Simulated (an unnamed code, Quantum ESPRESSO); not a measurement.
# Mo(110), 5 layers against a metal electrode, part 2 of 6

How does the Fermi level of Mo(110), 5 layers move as charge is added against a counter-electrode?

Quantum ESPRESSO 7.5; plane-wave DFT, LDA, GBRV ultrasoft pseudopotentials; geometry by the unnamed code with PAW datasets.

So far. Step 2 (Relaxation with the unnamed code): The relaxation lowers the energy by 5 meV an atom. Held were the atoms numbered 1, 2 and 3; the forces quoted are those on the free ones.

**3. SCF with pw.x: charge -0.021 e**

ESM with bc3 puts vacuum below and a metal electrode at the cell's upper end, z = c/2, which holds the counter charge and sets the zero of potential. tot_charge counts missing electrons, so a negative value adds electrons. The energies and forces that the log prints for charged cells are not used here.

Level of this step: plane-wave DFT, LDA, GBRV ultrasoft pseudopotentials (Quantum ESPRESSO 7.5).

q0.in

```
&control
  prefix = 'q0'
  outdir = './out'
  pseudo_dir = './pseudo'
  calculation = 'scf'
  tprnfor = .true.
/
&system
  ibrav = 0
  nat = 5
  ntyp = 1
  ecutwfc = 40
  ecutrho = 200
  occupations = 'smearing'
  smearing = 'mv'
  degauss = 0.02
  assume_isolated = 'esm'
  esm_bc = 'bc3'
  tot_charge = -0.021
/
&electrons
  conv_thr = 1e-08
  mixing_beta = 0.4
  electron_maxstep = 120
  mixing_mode = 'local-TF'
/
ATOMIC_SPECIES
  Mo  95.9500  mo_lda_v1.uspp.F.UPF
CELL_PARAMETERS angstrom
  2.22738636070000 -1.57500000000000 0.00000000000000
  2.22738636070000 1.57500000000000 0.00000000000000
  0.00000000000000 0.00000000000000 23.90954544300000
ATOMIC_POSITIONS crystal
  Mo  0.000000000000 0.000000000000 -0.080577011617
  Mo  0.500000000000 0.500000000000 0.012581863683
  Mo  0.000000000000 0.000000000000 0.105740738883
  Mo  0.500000000000 0.500000000000 0.200045298716
  Mo  0.000000000000 -0.000000000000 0.289698511309
K_POINTS automatic
  10 10 1 0 0 0
```

Run with:

```sh
$ OMP_NUM_THREADS=1 mpirun -n 4 pw.x -nk 4 -in q0.in > q0.out
```

The log of the run:

```text
Program PWSCF v.7.5 starts
[citation notice left out]

     Parallel version (MPI & OpenMP), running on       4 processor cores
     Number of MPI processes:                 4
     Threads/MPI process:                     1

     MPI processes distributed on     1 nodes
[...]
Current dimensions of program PWSCF are:
     Max number of different atomic species (ntypx) = 10
     Max number of k-points (npk) =  40000
     Max angular momentum in pseudopotentials (lmaxx) =  4
     Message from routine setup:
     using ibrav=0 with symmetry is DISCOURAGED, use correct ibrav instead

     K-points division:     npool     =       4
     Subspace diagonalization in iterative solution of the eigenvalue problem:
     a serial algorithm will be used

     G-vector sticks info
     --------------------
     sticks:   dense  smooth     PW     G-vecs:    dense   smooth      PW
     Sum         399     315     99                54173    38619    7271

     Using Slab Decomposition

     bravais-lattice index     =            0
     lattice parameter (alat)  =       5.1551  a.u.
     unit-cell volume          =    1132.0720 (a.u.)^3
     number of atoms/cell      =            5
     number of atomic types    =            1
     number of electrons       =        70.02
     number of Kohn-Sham states=           42
     kinetic-energy cutoff     =      40.0000  Ry
     charge density cutoff     =     200.0000  Ry
     scf convergence threshold =      1.0E-08
     mixing beta               =       0.4000
     number of iterations used =            8  local-TF  mixing
     Exchange-correlation= SLA  PZ   NOGX NOGC
                           (   1   1   0   0   0   0   0)

     Effective Screening Medium Method
     =================================
     Boundary Conditions: Vacuum-Slab-Metal
     total charge in unit cell        =  -0.0210
     grid points for fit at edges     =        4

     celldm(1)=   5.155135  celldm(2)=   0.000000  celldm(3)=   0.000000
     celldm(4)=   0.000000  celldm(5)=   0.000000  celldm(6)=   0.000000

     crystal axes: (cart. coord. in units of alat)
               a(1) = (   0.816497  -0.577350   0.000000 )
               a(2) = (   0.816497   0.577350   0.000000 )
               a(3) = (   0.000000   0.000000   8.764560 )

     reciprocal axes: (cart. coord. in units 2 pi/alat)
               b(1) = (  0.612372 -0.866025  0.000000 )
               b(2) = (  0.612372  0.866025 -0.000000 )
               b(3) = ( -0.000000  0.000000  0.114096 )

     PseudoPot. # 1 for Mo read from file:
     ./pseudo/mo_lda_v1.uspp.F.UPF
     Pseudo is Ultrasoft + core correction, Zval = 14.0
     Generated by new atomic code, or converted to UPF format
     Using radial grid of  889 points,  6 beta functions with:
                l(1) =   0
                l(2) =   0
                l(3) =   1
                l(4) =   1
                l(5) =   2
                l(6) =   2
     Q(r) pseudized with  6 coefficients,  rinner =    1.000   1.000   1.000
                                                       1.000   1.000

     atomic species   valence    mass     pseudopotential
     Mo               14.00    95.95000     Mo( 1.00)

      4 Sym. Ops. (no inversion) found

   Cartesian axes

     site n.     atom                  positions (alat units)
         1        Mo     tau(   1) = (   0.0000000   0.0000000  -0.7062221  )
         2        Mo     tau(   2) = (   0.8164966   0.0000000   0.1102745  )
         3        Mo     tau(   3) = (   0.0000000   0.0000000   0.9267711  )
         4        Mo     tau(   4) = (   0.8164966   0.0000000   1.7533091  )
         5        Mo     tau(   5) = (   0.0000000   0.0000000   2.5390801  )

     number of k points=    31  Marzari-Vanderbilt smearing, width (Ry)=  0.0200
                       cart. coord. in units 2pi/alat
        k(    1) = (   0.0000000   0.0000000   0.0000000), wk =   0.0200000
        k(    2) = (   0.0612372   0.0866025   0.0000000), wk =   0.0800000
        k(    3) = (   0.1224745   0.1732051   0.0000000), wk =   0.0800000
        k(    4) = (   0.1837117   0.2598076   0.0000000), wk =   0.0800000
        k(    5) = (   0.2449490   0.3464102   0.0000000), wk =   0.0800000
        k(    6) = (  -0.3061862  -0.4330127   0.0000000), wk =   0.0400000
        k(    7) = (   0.1224745  -0.0000000   0.0000000), wk =   0.0400000
        k(    8) = (   0.1837117   0.0866025   0.0000000), wk =   0.0800000
        k(    9) = (   0.2449490   0.1732051   0.0000000), wk =   0.0800000
        k(   10) = (   0.3061862   0.2598076   0.0000000), wk =   0.0800000
[...]
k(   31) = (  -0.6123724   0.0000000   0.0000000), wk =   0.0200000

     Dense  grid:    54173 G-vectors     FFT dimensions: (  24,  24, 216)

     Smooth grid:    38619 G-vectors     FFT dimensions: (  24,  24, 192)

     Check: negative core charge=   -0.000001

     Initial potential from superposition of free atoms

     starting charge      69.9957, renormalised to      70.0210

     negative rho (up, down):  3.607E-03 0.000E+00
     Starting wfcs are   65 randomized atomic wfcs

     Self-consistent Calculation

     iteration #  1     ecut=    40.00 Ry     beta= 0.40
     Davidson diagonalization with overlap
     ethr =  1.00E-02,  avg # of iterations =  1.0

     negative rho (up, down):  2.453E-03 0.000E+00

     total energy              =    -697.08132729 Ry
     estimated scf accuracy    <      17.11436037 Ry

     iteration #  2     ecut=    40.00 Ry     beta= 0.40
[...]
negative rho (up, down):  1.349E-03 0.000E+00

[...]
total energy              =    -697.22096197 Ry
     estimated scf accuracy    <       1.48002179 Ry

     iteration #  3     ecut=    40.00 Ry     beta= 0.40
[...]
negative rho (up, down):  8.379E-04 0.000E+00

[...]
total energy              =    -697.19879247 Ry
     estimated scf accuracy    <       0.66916635 Ry

     iteration #  4     ecut=    40.00 Ry     beta= 0.40
[...]
negative rho (up, down):  8.632E-04 0.000E+00

[...]
total energy              =    -697.22852095 Ry
     estimated scf accuracy    <       0.08222362 Ry

[...]
negative rho (up, down):  3.181E-03 0.000E+00

[...]
total energy              =    -697.28139300 Ry
     estimated scf accuracy    <       0.05418450 Ry

     iteration # 12     ecut=    40.00 Ry     beta= 0.40
[...]
negative rho (up, down):  5.281E-03 0.000E+00

[...]
total energy              =    -697.28198215 Ry
     estimated scf accuracy    <       0.00263607 Ry

     iteration # 13     ecut=    40.00 Ry     beta= 0.40
[...]
c_bands:  4 eigenvalues not converged
     c_bands:  3 eigenvalues not converged
     c_bands:  4 eigenvalues not converged
     c_bands:  3 eigenvalues not converged
     c_bands:  3 eigenvalues not converged
     c_bands:  2 eigenvalues not converged
     c_bands:  5 eigenvalues not converged
[...]
negative rho (up, down):  2.025E-03 0.000E+00

[...]
total energy              =    -697.28640280 Ry
     estimated scf accuracy    <       0.01341664 Ry

     iteration # 14     ecut=    40.00 Ry     beta= 0.40
[...]
c_bands:  2 eigenvalues not converged
     c_bands:  1 eigenvalues not converged
     c_bands:  2 eigenvalues not converged
     c_bands:  1 eigenvalues not converged
     c_bands:  2 eigenvalues not converged
[...]
negative rho (up, down):  7.976E-03 0.000E+00

[...]
total energy              =    -697.28582848 Ry
     estimated scf accuracy    <       0.02409378 Ry

[...]
iteration # 27     ecut=    40.00 Ry     beta= 0.40
[...]
negative rho (up, down):  4.040E-03 0.000E+00

[...]
total energy              =    -697.28298906 Ry
     estimated scf accuracy    <       0.00000305 Ry

     iteration # 28     ecut=    40.00 Ry     beta= 0.40
[...]
negative rho (up, down):  4.068E-03 0.000E+00

[...]
total energy              =    -697.28297182 Ry
     estimated scf accuracy    <       0.00000338 Ry

     iteration # 29     ecut=    40.00 Ry     beta= 0.40
[...]
negative rho (up, down):  4.104E-03 0.000E+00

[...]
total energy              =    -697.28297721 Ry
     estimated scf accuracy    <       0.00000157 Ry

     iteration # 30     ecut=    40.00 Ry     beta= 0.40
[...]
negative rho (up, down):  4.108E-03 0.000E+00

[...]
total energy              =    -697.28297284 Ry
     estimated scf accuracy    <       0.00000049 Ry

     iteration # 31     ecut=    40.00 Ry     beta= 0.40
[...]
negative rho (up, down):  4.110E-03 0.000E+00

[...]
total energy              =    -697.28297555 Ry
     estimated scf accuracy    <       0.00000008 Ry

     iteration # 32     ecut=    40.00 Ry     beta= 0.40
[...]
negative rho (up, down):  4.120E-03 0.000E+00

[...]
total energy              =    -697.28295084 Ry
     estimated scf accuracy    <       0.00000006 Ry

     iteration # 33     ecut=    40.00 Ry     beta= 0.40
[...]
negative rho (up, down):  4.121E-03 0.000E+00

[...]
total energy              =    -697.28293907 Ry
     estimated scf accuracy    <       0.00000004 Ry

     iteration # 34     ecut=    40.00 Ry     beta= 0.40
[...]
negative rho (up, down):  4.119E-03 0.000E+00

[...]
End of self-consistent calculation

          k = 0.0000 0.0000 0.0000 (  4779 PWs)   bands (ev):

   -64.4460 -64.3835 -64.2653 -64.1063 -64.0767 -39.0692 -38.8066 -38.3864
   -38.1854 -38.0831 -38.0159 -37.8898 -37.8233 -37.8152 -37.8121 -37.7879
   -37.6729 -37.6442 -37.5396 -37.5276 -10.2086  -9.2966  -8.5427  -8.2636
    -8.1443  -6.5966  -6.2210  -5.5908  -5.0226  -4.8561  -4.7508  -4.6825
    -4.5845  -4.3452  -4.1484  -3.4555  -2.8953  -2.2041  -2.0439  -1.9350
    -1.9259  -1.8433

          k = 0.0612 0.0866 0.0000 (  4808 PWs)   bands (ev):

   -64.4284 -64.3689 -64.2553 -64.0956 -64.0668 -39.0337 -38.7968 -38.4319
   -38.2282 -38.1111 -38.0686 -37.8937 -37.8689 -37.8678 -37.8465 -37.8247
   -37.7230 -37.6889 -37.5809 -37.5681  -9.8923  -9.0006  -8.2416  -7.9597
    -7.8333  -6.5108  -6.1606  -5.5482  -5.1865  -5.0200  -4.9073  -4.8084
    -4.5908  -4.3882  -4.0117  -3.4821  -3.0415  -2.8892  -2.3379  -2.2494
    -1.9394  -1.9263

          k = 0.1225 0.1732 0.0000 (  4828 PWs)   bands (ev):

   -64.3808 -64.3301 -64.2302 -64.0673 -64.0409 -38.9397 -38.7954 -38.5816
   -38.4035 -38.2808 -38.1242 -38.0462 -38.0229 -37.9338 -37.8989 -37.8929
   -37.8167 -37.7974 -37.6138 -37.5961  -9.0865  -8.3565  -7.6025  -7.3757
    -7.2006  -6.3102  -6.0695  -5.7163  -5.4522  -5.3269  -5.1179  -5.0475
    -4.8352  -4.3560  -4.1667  -3.4247  -3.2168  -2.4044  -2.3505  -2.2535
    -2.1683  -1.9308

          k = 0.1837 0.2598 0.0000 (  4847 PWs)   bands (ev):

   -64.3173 -64.2812 -64.2031 -64.0323 -64.0089 -38.8941 -38.8859 -38.7476
   -38.6902 -38.4591 -38.3188 -38.2269 -38.1517 -38.0259 -37.9522 -37.9335
   -37.8681 -37.8026 -37.6258 -37.6052  -8.2851  -8.0702  -7.5912  -7.1334
    -7.0164  -6.2479  -6.1296  -5.9302  -5.7752  -5.4123  -5.1271  -4.7812
    -4.7127  -4.1231  -4.0163  -2.3226  -2.1754  -2.1243  -2.0079  -1.9426
    -1.7075  -1.4070

          k = 0.2449 0.3464 0.0000 (  4856 PWs)   bands (ev):

   -64.2580 -64.2404 -64.1891 -64.0037 -63.9832 -39.0751 -39.0316 -38.9432
   -38.7614 -38.6416 -38.3950 -38.2538 -38.1904 -38.1176 -38.0808 -37.9199
   -37.8425 -37.8205 -37.6324 -37.6104  -8.2649  -8.2153  -7.7098  -7.3828
    -7.0025  -6.5183  -6.4078  -6.0905  -6.0514  -5.7363  -4.9480  -4.2730
    -3.8309  -2.9879  -2.4490  -2.1084  -1.8088  -1.7630  -1.5707  -1.3850
    -1.3070  -1.1442

          k =-0.3062-0.4330 0.0000 (  4836 PWs)   bands (ev):

   -64.2312 -64.2212 -64.1913 -63.9928 -63.9735 -39.1564 -39.0938 -39.0450
   -38.8082 -38.7235 -38.2902 -38.2437 -38.1940 -38.1881 -38.1790 -37.8927
   -37.8608 -37.8155 -37.6357 -37.6117  -8.3838  -8.3362  -7.7521  -7.5126
    -7.0203  -6.6249  -6.5046  -6.2078  -6.1756  -5.9530  -4.5825  -3.9808
    -3.3929  -2.4115  -1.8608  -1.8295  -1.8230  -1.5974  -1.5298  -1.3097
    -1.2802  -0.6892

[...]
the Fermi energy is    -3.2418 ev

!    total energy              =    -697.28293976 Ry
     estimated scf accuracy    <          2.9E-09 Ry
     smearing contrib. (-TS)   =      -0.00142977 Ry
     internal energy E=F+TS    =    -697.28151000 Ry

     The total energy is F=E-TS. E is the sum of the following terms:
     one-electron contribution =  -70744.96181838 Ry
     hartree contribution      =   35352.94772311 Ry
     xc contribution           =     -95.80256827 Ry
     ewald contribution        =   34790.53515354 Ry

     convergence has been achieved in  34 iterations

     negative rho (up, down):  4.119E-03 0.000E+00

     Forces acting on atoms (cartesian axes, Ry/au):

     atom    1 type  1   force =     0.00000000    0.00000000    0.04182965
     atom    2 type  1   force =     0.00000000    0.00000000   -0.02534276
     atom    3 type  1   force =     0.00000000    0.00000000    0.00461917
     atom    4 type  1   force =     0.00000000    0.00000000    0.00110254
     atom    5 type  1   force =     0.00000000    0.00000000   -0.02299553

     Total force =     0.054252     Total SCF correction =     0.000385

[...]
=------------------------------------------------------------------------------=
   JOB DONE.
=------------------------------------------------------------------------------=
[...]
```

This step gave:

| Quantity | Value |
| --- | --- |
| Fermi energy | -3.242 eV |
| vacuum line at the lower end of the cell, over the Fermi level | 4.979 eV |
| slope of the potential above | -0.5381 eV/Å |
| vacuum line at the upper end of the cell, over the Fermi level | 3.241 eV |

Electrostatic potential energy of an electron; zero at the Fermi level. Table of potential energy, planar mean by z:

z (Å), potential energy, planar mean (eV) and a bar from the least value:
```
    -11.5        5.0 ##############################
    -11.0        5.0 ##############################
    -10.5        5.0 ##############################
    -10.0        5.0 ##############################
     -9.5        5.0 ##############################
     -9.0        5.0 ##############################
     -8.5        5.0 ##############################
     -8.0        5.0 ##############################
     -7.5        5.0 ##############################
     -7.0        5.0 ##############################
     -6.5        5.0 ##############################
     -6.0        5.0 ##############################
     -5.5        5.0 ##############################
     -5.0        4.9 ##############################
     -4.5        4.8 ##############################
     -4.0        4.5 ##############################
     -3.5        3.4 #############################
     -3.0        0.0 ##########################
     -2.5      -13.1 ################
     -2.0      -33.3 
     -1.5      -20.0 ###########
     -1.0       -2.8 ########################
     -0.5       -5.2 ######################
      0.0      -26.5 ######
      0.5      -30.4 ###
      1.0       -8.3 ####################
      1.5       -2.3 ########################
      2.0      -15.4 ##############
      2.5      -33.9 
      3.0      -18.1 ############
      3.5       -2.5 ########################
      4.0       -5.8 ######################
      4.5      -27.1 #####
      5.0      -29.9 ###
      5.5       -7.7 ####################
      6.0       -3.4 ########################
      6.5      -20.1 ###########
      7.0      -33.2 #
      7.5      -13.1 ################
      8.0        0.0 ##########################
      8.5        3.3 #############################
      9.0        4.2 #############################
      9.5        4.4 ##############################
     10.0        4.2 #############################
     10.5        4.0 #############################
     11.0        3.8 #############################
     11.5        3.5 #############################
```

The run needed 34 iterations to bring the estimated error under 1e-08 Ry.

Inside the slab this potential holds the local part of the pseudopotentials, which can be repulsive at the nuclei; only its value in the vacuum has a meaning of its own.

Gauss's law asks for a slope of 180.95 q/A = -0.542 eV/Å in the gap; the run gives -0.538.

(Continued in part 3 of 6.)

[Logs are printed without paths, hosts, clocks, repeated set-up lines and the standing remarks that a program may print on its own settings, such as how far it seeks lower states.]

[Hosts, paths, dates, database ids (printed as entryN), source tags and the programs' standing remarks are cut or masked in the printed files.]

[Maps of the electrostatic potential energy from the unnamed code leave out the sawtooth potential of an applied field or a dipole correction, so their vacuum need not be flat; planar profiles and work functions include it.]
